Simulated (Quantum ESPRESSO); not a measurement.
# Band extrema and thermoelectric coefficients of SiC (3C polytype, cell built by hand), part 3 of 5

Wanted: the gap, valleys, effective masses and constant-relaxation-time transport of SiC (3C polytype, cell built by hand).

Quantum ESPRESSO 7.5; DFT PBEsol, scalar-relativistic, plane waves, GBRV ultrasoft pseudopotentials.

So far, gap on the ground-state mesh (eV): step 2 (a first look on a coarse mesh) 1.24. The relaxed cell has a = 4.356 Å (conventional setting).

### 4. Ground state

The self-consistent density of the unstrained cell, on which its band runs build.

scf.in

```
 &control
    calculation='scf',
    prefix='x',
    outdir='./tmp',
    pseudo_dir='./pseudo',
    tprnfor=.true.,
    tstress=.true.,
 /
 &system
    ibrav=0,
    nat=2,
    ntyp=2,
    ecutwfc=45.0,
    ecutrho=270.0,
    occupations='fixed',
    nbnd=6,
 /
 &electrons
    conv_thr=1.0d-12,
    mixing_beta=0.7,
    electron_maxstep=100,
 /
ATOMIC_SPECIES
 Si     28.0850  Si.upf
 C      12.0110  C.upf
CELL_PARAMETERS angstrom
     0.000000000    2.178200651    2.178200651
     2.178200651    0.000000000    2.178200651
     2.178200651    2.178200651    0.000000000
ATOMIC_POSITIONS crystal
 Si     0.000000000   0.000000000   0.000000000
 C      0.750000000   0.750000000   0.750000000
K_POINTS automatic
 10 10 10 0 0 0
```

Launch:

```
$ OMP_NUM_THREADS=1 mpirun -n 4 pw.x -nk 4 -in scf.in > scf.out
```

Output:

```text
[banner, memory and clock lines left out]
Program PWSCF v.7.5

     Message from routine setup:
     using ibrav=0 with symmetry is DISCOURAGED, use correct ibrav instead

     G-vector sticks info

     bravais-lattice index     =            0
     lattice parameter (alat)  =       5.8212  a.u.
     unit-cell volume          =     139.4827 (a.u.)^3
     number of atoms/cell      =            2
     number of atomic types    =            2
     number of electrons       =         8.00
     number of Kohn-Sham states=            6
     kinetic-energy cutoff     =      45.0000  Ry
     charge density cutoff     =     270.0000  Ry
     scf convergence threshold =      1.0E-12
     mixing beta               =       0.7000
     number of iterations used =            8  plain     mixing
     Exchange-correlation= SLA  PW   PSX  PSC
                           (   1   4  10   8   0   0   0)

     celldm(1)=   5.821190  celldm(2)=   0.000000  celldm(3)=   0.000000
     celldm(4)=   0.000000  celldm(5)=   0.000000  celldm(6)=   0.000000

     crystal axes: (cart. coord. in units of alat)
               a(1) = (   0.000000   0.707107   0.707107 )
               a(2) = (   0.707107   0.000000   0.707107 )
               a(3) = (   0.707107   0.707107   0.000000 )

     reciprocal axes: (cart. coord. in units 2 pi/alat)
               b(1) = ( -0.707107  0.707107  0.707107 )
               b(2) = (  0.707107 -0.707107  0.707107 )
               b(3) = (  0.707107  0.707107 -0.707107 )

     PseudoPot. # 1 for Si read from file:
     ./pseudo/Si.upf
     Pseudo is Ultrasoft + core correction, Zval =  4.0
     Using radial grid of  899 points,  6 beta functions with:
                l(1) =   0
                l(2) =   0
                l(3) =   1
                l(4) =   1
                l(5) =   2
                l(6) =   2
     Q(r) pseudized with  8 coefficients,  rinner =    0.900   0.900   0.900
                                                       0.900   0.900

     PseudoPot. # 2 for C  read from file:
     ./pseudo/C.upf
     Pseudo is Ultrasoft + core correction, Zval =  4.0
     Using radial grid of  721 points,  4 beta functions with:
                l(1) =   0
                l(2) =   0
                l(3) =   1
                l(4) =   1
     Q(r) pseudized with  8 coefficients,  rinner =    1.100   1.100   1.100

     atomic species   valence    mass     pseudopotential
     Si                4.00    28.08500     Si( 1.00)
     C                 4.00    12.01100     C ( 1.00)

     24 Sym. Ops. (no inversion) found

   Cartesian axes

     site n.     atom                  positions (alat units)
         1        Si     tau(   1) = (   0.0000000   0.0000000   0.0000000  )
         2        C      tau(   2) = (   1.0606602   1.0606602   1.0606602  )

     number of k points=    47
                       cart. coord. in units 2pi/alat
        k(    1) = (   0.0000000   0.0000000   0.0000000), wk =   0.0020000
        k(    2) = (   0.0707107   0.0707107  -0.0707107), wk =   0.0160000
        k(    3) = (   0.1414214   0.1414214  -0.1414214), wk =   0.0160000
        k(    4) = (   0.2121320   0.2121320  -0.2121320), wk =   0.0160000
        k(    5) = (   0.2828427   0.2828427  -0.2828427), wk =   0.0160000
        k(    6) = (  -0.3535534  -0.3535534   0.3535534), wk =   0.0080000
        k(    7) = (   0.1414214  -0.0000000   0.0000000), wk =   0.0120000
        k(    8) = (   0.2121320   0.0707107  -0.0707107), wk =   0.0480000
        k(    9) = (   0.2828427   0.1414214  -0.1414214), wk =   0.0480000
        k(   10) = (   0.3535534   0.2121320  -0.2121320), wk =   0.0480000
        k(   11) = (  -0.2828427  -0.4242641   0.4242641), wk =   0.0480000
        k(   12) = (  -0.2121320  -0.3535534   0.3535534), wk =   0.0480000
        k(   13) = (  -0.1414214  -0.2828427   0.2828427), wk =   0.0480000
        k(   14) = (  -0.0707107  -0.2121320   0.2121320), wk =   0.0480000
        k(   15) = (   0.0000000  -0.1414214   0.1414214), wk =   0.0240000
        k(   16) = (   0.2828427  -0.0000000   0.0000000), wk =   0.0120000
[...]
k(   40) = (   0.0000000  -0.2828427   0.4242641), wk =   0.0480000
        k(   41) = (  -0.1414214  -0.5656854   0.7071068), wk =   0.0480000
        k(   42) = (  -0.0707107  -0.4949747   0.6363961), wk =   0.0960000
        k(   43) = (   0.0000000  -0.4242641   0.5656854), wk =   0.0480000
        k(   44) = (  -0.7071068   0.1414214   0.0000000), wk =   0.0240000
        k(   45) = (  -0.1414214  -0.4242641   0.7071068), wk =   0.0480000
        k(   46) = (  -0.0707107  -0.3535534   0.6363961), wk =   0.0480000
        k(   47) = (  -0.7071068   0.2828427   0.0000000), wk =   0.0240000

     Dense  grid:    10417 G-vectors     FFT dimensions: (  32,  32,  32)

     Smooth grid:     5769 G-vectors     FFT dimensions: (  25,  25,  25)

     Initial potential from superposition of free atoms

     starting charge       7.9993, renormalised to       8.0000
     Starting wfcs are    8 randomized atomic wfcs

     per-process dynamical memory:    15.4 Mb

     Self-consistent Calculation

     iteration #  1     ecut=    45.00 Ry     beta= 0.70
     Davidson diagonalization with overlap
     ethr =  1.00E-02,  avg # of iterations =  3.0

     total energy              =     -20.92276307 Ry
     estimated scf accuracy    <       0.42233955 Ry

     iteration #  2     ecut=    45.00 Ry     beta= 0.70
     Davidson diagonalization with overlap
     ethr =  5.28E-03,  avg # of iterations =  2.0

     total energy              =     -21.05174546 Ry
     estimated scf accuracy    <       0.14565428 Ry

     iteration #  3     ecut=    45.00 Ry     beta= 0.70
     Davidson diagonalization with overlap
     ethr =  1.82E-03,  avg # of iterations =  1.9

     total energy              =     -21.07283131 Ry
     estimated scf accuracy    <       0.00188388 Ry

     iteration #  4     ecut=    45.00 Ry     beta= 0.70
     Davidson diagonalization with overlap
     ethr =  2.35E-05,  avg # of iterations =  4.4

     total energy              =     -21.07364782 Ry
     estimated scf accuracy    <       0.00088571 Ry

     iteration #  5     ecut=    45.00 Ry     beta= 0.70
     Davidson diagonalization with overlap
     ethr =  1.11E-05,  avg # of iterations =  2.1

     total energy              =     -21.07388484 Ry
     estimated scf accuracy    <       0.00004657 Ry

     iteration #  6     ecut=    45.00 Ry     beta= 0.70
     Davidson diagonalization with overlap
     ethr =  5.82E-07,  avg # of iterations =  3.0

     total energy              =     -21.07389277 Ry
     estimated scf accuracy    <       0.00000152 Ry

     iteration #  7     ecut=    45.00 Ry     beta= 0.70
     Davidson diagonalization with overlap
     ethr =  1.90E-08,  avg # of iterations =  3.6

     total energy              =     -21.07389410 Ry
     estimated scf accuracy    <       0.00000058 Ry

     iteration #  8     ecut=    45.00 Ry     beta= 0.70
     Davidson diagonalization with overlap
     ethr =  7.27E-09,  avg # of iterations =  2.0

     total energy              =     -21.07389420 Ry
     estimated scf accuracy    <          9.0E-10 Ry

     iteration #  9     ecut=    45.00 Ry     beta= 0.70
     Davidson diagonalization with overlap
     ethr =  1.12E-11,  avg # of iterations =  4.1

     total energy              =     -21.07389421 Ry
     estimated scf accuracy    <          7.8E-10 Ry

     iteration # 10     ecut=    45.00 Ry     beta= 0.70
     Davidson diagonalization with overlap
     ethr =  9.75E-12,  avg # of iterations =  2.0

     total energy              =     -21.07389421 Ry
     estimated scf accuracy    <          3.5E-11 Ry

     iteration # 11     ecut=    45.00 Ry     beta= 0.70
     Davidson diagonalization with overlap
     ethr =  4.37E-13,  avg # of iterations =  2.2

     total energy              =     -21.07389421 Ry
     estimated scf accuracy    <          4.1E-12 Ry

     iteration # 12     ecut=    45.00 Ry     beta= 0.70
     Davidson diagonalization with overlap
     ethr =  1.00E-13,  avg # of iterations =  1.6

     End of self-consistent calculation

          k = 0.0000 0.0000 0.0000 (   725 PWs)   bands (ev):

    -6.0138   9.4155   9.4155   9.4155  15.6171  16.6601

          k = 0.0707 0.0707-0.0707 (   712 PWs)   bands (ev):

    -5.8175   8.4006   9.2803   9.2803  15.8652  16.9370

          k = 0.1414 0.1414-0.1414 (   718 PWs)   bands (ev):

    -5.2371   6.2693   8.9707   8.9707  15.5636  17.2626

          k = 0.2121 0.2121-0.2121 (   712 PWs)   bands (ev):

    -4.3070   3.9434   8.6528   8.6528  15.1552  17.1159

          k = 0.2828 0.2828-0.2828 (   715 PWs)   bands (ev):

    -3.1509   1.8718   8.4331   8.4331  14.8876  16.7315

          k =-0.3536-0.3536 0.3536 (   718 PWs)   bands (ev):

    -2.4057   0.8109   8.3562   8.3562  14.7980  16.5615

          k = 0.1414-0.0000 0.0000 (   713 PWs)   bands (ev):

    -5.7521   8.6616   8.9363   8.9363  15.8202  16.4191

          k = 0.2121 0.0707-0.0707 (   701 PWs)   bands (ev):

    -5.2994   6.9971   8.5023   8.7878  15.4709  16.7841

          k = 0.2828 0.1414-0.1414 (   713 PWs)   bands (ev):

    -4.4831   4.7808   8.1612   8.4146  15.1859  16.9764

          k = 0.3536 0.2121-0.2121 (   712 PWs)   bands (ev):

    -3.3825   2.6320   7.9659   8.0063  14.9453  16.5712

          k =-0.2828-0.4243 0.4243 (   713 PWs)   bands (ev):

    -2.3645   1.1093   7.6022   8.0625  14.9312  16.3039

          k =-0.2121-0.3536 0.3536 (   713 PWs)   bands (ev):

    -2.6371   1.4859   7.4132   8.3087  15.1733  16.3459

          k =-0.1414-0.2828 0.2828 (   714 PWs)   bands (ev):

    -3.7720   3.3188   7.4513   8.6846  15.5531  16.7469

          k =-0.0707-0.2121 0.2121 (   710 PWs)   bands (ev):

    -4.7938   5.5156   7.7491   9.0822  15.9790  17.1191

          k = 0.0000-0.1414 0.1414 (   703 PWs)   bands (ev):

    -5.4930   7.4570   8.4045   9.3351  16.2574  16.6238

          k = 0.2828-0.0000 0.0000 (   701 PWs)   bands (ev):

    -4.9773   7.0290   7.9534   7.9534  14.2925  16.4175

          k = 0.3536 0.0707-0.0707 (   710 PWs)   bands (ev):

[...]
k = 0.4243 0.1414-0.1414 (   715 PWs)   bands (ev):

[...]
k =-0.2121-0.4950 0.4950 (   708 PWs)   bands (ev):

[...]
k =-0.1414-0.4243 0.4243 (   705 PWs)   bands (ev):

[...]
k =-0.0707-0.3536 0.3536 (   707 PWs)   bands (ev):

[...]
k = 0.0000-0.2828 0.2828 (   728 PWs)   bands (ev):

[...]
k = 0.4243 0.0000-0.0000 (   709 PWs)   bands (ev):

[...]
k = 0.4950 0.0707-0.0707 (   708 PWs)   bands (ev):

[...]
k =-0.1414-0.5657 0.5657 (   707 PWs)   bands (ev):

[...]
k =-0.0707-0.4950 0.4950 (   708 PWs)   bands (ev):

[...]
k =-0.0000-0.4243 0.4243 (   704 PWs)   bands (ev):

[...]
k = 0.5657-0.0000 0.0000 (   716 PWs)   bands (ev):

[...]
k =-0.0707-0.6364 0.6364 (   714 PWs)   bands (ev):

[...]
k = 0.0000-0.5657 0.5657 (   710 PWs)   bands (ev):

[...]
k =-0.7071 0.0000 0.0000 (   724 PWs)   bands (ev):

[...]
k = 0.2828 0.1414 0.0000 (   713 PWs)   bands (ev):

[...]
k = 0.3536 0.2121-0.0707 (   714 PWs)   bands (ev):

[...]
k =-0.2828-0.4243 0.5657 (   709 PWs)   bands (ev):

[...]
k =-0.2121-0.3536 0.4950 (   714 PWs)   bands (ev):

[...]
k = 0.4243 0.1414-0.0000 (   716 PWs)   bands (ev):

[...]
k =-0.2121-0.4950 0.6364 (   711 PWs)   bands (ev):

[...]
k =-0.1414-0.4243 0.5657 (   710 PWs)   bands (ev):

[...]
k =-0.0707-0.3536 0.4950 (   710 PWs)   bands (ev):

[...]
k = 0.0000-0.2828 0.4243 (   705 PWs)   bands (ev):

[...]
k =-0.1414-0.5657 0.7071 (   711 PWs)   bands (ev):

[...]
k =-0.0707-0.4950 0.6364 (   712 PWs)   bands (ev):

[...]
k = 0.0000-0.4243 0.5657 (   715 PWs)   bands (ev):

    -1.0447   2.3060   3.7668   6.3705  13.5886  17.9866

          k =-0.7071 0.1414 0.0000 (   716 PWs)   bands (ev):

    -0.8625   1.7820   5.5568   5.5731  11.8461  14.7582

          k =-0.1414-0.4243 0.7071 (   708 PWs)   bands (ev):

    -1.5020   2.6501   4.5168   5.9040  14.2444  17.5891

          k =-0.0707-0.3536 0.6364 (   712 PWs)   bands (ev):

    -0.9652   2.2914   4.1901   5.5125  14.4778  17.8252

          k =-0.7071 0.2828 0.0000 (   712 PWs)   bands (ev):

    -0.7247   2.2533   4.5575   4.7787  14.0139  17.3838

     highest occupied, lowest unoccupied level (ev):     9.4155   10.6594

!    total energy              =     -21.07389421 Ry
     estimated scf accuracy    <          1.9E-13 Ry

     The total energy is the sum of the following terms:
     one-electron contribution =       5.62066574 Ry
     hartree contribution      =       2.29413786 Ry
     xc contribution           =      -8.04979477 Ry
     ewald contribution        =     -20.93890304 Ry

     convergence has been achieved in  12 iterations

     Forces acting on atoms (cartesian axes, Ry/au):

     atom    1 type  1   force =     0.00000000   -0.00000000    0.00000000
     atom    2 type  2   force =    -0.00000000    0.00000000   -0.00000000

     Total force =     0.000000     Total SCF correction =     0.000000

     Computing stress (Cartesian axis) and pressure

          total   stress  (Ry/bohr**3)                   (kbar)     P=       -0.02
  -0.00000014   0.00000000   0.00000000           -0.02        0.00        0.00
   0.00000000  -0.00000014   0.00000000            0.00       -0.02        0.00
   0.00000000   0.00000000  -0.00000014            0.00        0.00       -0.02

     XML data file, charge density, pseudopotentials, collected wavefunctions
```

Elapsed: 2 s, on 4 MPI ranks of Arm Neoverse V2, shared host; peak memory 0.08 GiB; 7.5 s of CPU time.

At this level the gap is 1.24 eV on the k-mesh of the self-consistent run, which can miss the band edges.

(Continued in part 4 of 5.)

[Launcher and loader lines and one remark on files are left out of these logs.]

[Logs are printed without paths, hosts, clocks, repeated set-up lines and the standing remarks that a program may print on its own settings, such as how far it seeks lower states.]

[Hosts, paths, dates, database ids (printed as entryN), source tags and the programs' standing remarks are cut or masked in the printed files.]
